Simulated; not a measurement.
Computed results, one entry a study.

```json
{"subject": "Nb2CCl2 MXene monolayer in a perpendicular field", "lattice_ang": [[3.2924, -0.0, -0.0], [-1.6462, 2.8513, 0.0], [0.0, 0.0, 23.7605]], "atoms": [["Cl", 0.3333, 0.6667, 0.3788], ["Nb", 0.6667, 0.3333, 0.4545], ["C", 0.0, 1.0, 0.5], ["Nb", 0.3333, 0.6667, 0.5455], ["Cl", 0.6667, 0.3333, 0.6212]], "method": "plane-wave DFT, PBE-D3(BJ), built-in PAW (and 1 further level or step)", "program": "unnamed code", "settings_of_one_run": "cutoff 420 eV, 18×18×1 k-mesh, smearing width 0.02585 eV, 1 layers, stack Nb2CCl2 MXene monolayer, PAW set soft 2", "cost": "4 runs, 3.2 min in all on 2 threads of Intel Xeon at 2.70GHz, shared host (the runs of this entry)", "notes": "The program’s warnings: xc potential rough in thin density. The main runs have no spin polarisation; a magnetic state could lie lower and would change these results. Spin-orbit coupling is left out. The MXene’s terminations sit over the metal atoms of its far layer; the site over carbon or nitrogen, which some compounds prefer, was not run.", "results": {"gap_without_field": "none", "work_function_upper_face": "4.11 eV", "equivalent_conductor_thickness_atoms_held": "7.26 Å"}}
```

```json
{"subject": "Antimonene monolayer in a perpendicular field", "lattice_ang": [[4.0671, 0.0, 0.0], [-2.0336, 3.5222, 0.0], [0.0, 0.0, 19.651]], "atoms": [["Sb", 0.6667, 0.3333, 0.458], ["Sb", 0.3333, 0.6667, 0.542]], "method": "plane-wave DFT, PBE-D3(BJ), built-in PAW (and 1 further level or step)", "program": "unnamed code", "settings_of_one_run": "cutoff 420 eV, 12×12×1 k-mesh, smearing width 0.02585 eV, 1 layers, stack antimonene monolayer, PAW set soft 2", "cost": "4 runs, 91 s in all on 2 threads of Intel Xeon at 2.70GHz, shared host (the runs of this entry)", "notes": "The program’s warnings: xc potential rough in thin density. Semilocal functionals give gaps that are too small, and excitons are not included. Spin-orbit coupling is left out, which matters for the bands of elements this heavy.", "results": {"gap_without_field": "1.16 eV", "ionisation_energy_upper_face": "4.69 eV", "electron_affinity_upper_face": "3.53 eV", "equivalent_conductor_thickness_atoms_held": "4.55 Å"}}
```

```json
{"subject": "Honeycomb BAs monolayer in a perpendicular field", "lattice_ang": [[3.375, 0.0, 0.0], [-1.6875, 2.9228, 0.0], [0.0, 0.0, 18.0]], "atoms": [["As", 0.6667, 0.3333, 0.5], ["B", 0.3333, 0.6667, 0.5]], "method": "plane-wave DFT, PBE-D3(BJ), built-in PAW (and 1 further level or step)", "program": "unnamed code", "settings_of_one_run": "cutoff 420 eV, 18×18×1 k-mesh, smearing width 0.02585 eV, 1 layers, stack honeycomb BAs monolayer, PAW set soft 2", "cost": "4 runs, 53 s in all on 2 threads of Intel Xeon at 2.70GHz, shared host (the runs of this entry)", "notes": "The program’s warnings: xc potential rough in thin density. Semilocal functionals give gaps that are too small, and excitons are not included. Spin-orbit coupling is left out.", "results": {"gap_without_field": "0.754 eV", "ionisation_energy_upper_face": "4.90 eV", "electron_affinity_upper_face": "4.14 eV", "equivalent_conductor_thickness_atoms_held": "2.79 Å"}}
```

```json
{"subject": "1T-GeSe2 monolayer in a perpendicular field", "lattice_ang": [[3.5874, 0.0, 0.0], [-1.7937, 3.1068, 0.0], [0.0, 0.0, 21.0401]], "atoms": [["Se", 0.6667, 0.3333, 0.4278], ["Ge", 0.0, 1.0, 0.5], ["Se", 0.3333, 0.6667, 0.5722]], "method": "plane-wave DFT, PBE-D3(BJ), built-in PAW (and 1 further level or step)", "program": "unnamed code", "settings_of_one_run": "cutoff 420 eV, 18×18×1 k-mesh, smearing width 0.02585 eV, 1 layers, stack 1T-GeSe2 monolayer, PAW set soft 2", "cost": "4 runs, 2.8 min in all on 2 threads of Intel Xeon at 2.70GHz, shared host (the runs of this entry)", "notes": "The program’s warnings: xc potential rough in thin density. Spin-orbit coupling is left out.", "results": {"gap_without_field": "none", "work_function_upper_face": "5.53 eV", "equivalent_conductor_thickness_atoms_held": "5.29 Å"}}
```

[Logs are printed without paths, hosts, clocks, repeated set-up lines and the standing remarks that a program may print on its own settings, such as how far it seeks lower states.]

[Hosts, paths, dates, database ids (printed as entryN), source tags and the programs' standing remarks are cut or masked in the printed files.]

[Maps of the electrostatic potential energy from the program leave out the sawtooth potential of an applied field or a dipole correction, so their vacuum need not be flat; planar profiles and work functions include it.]
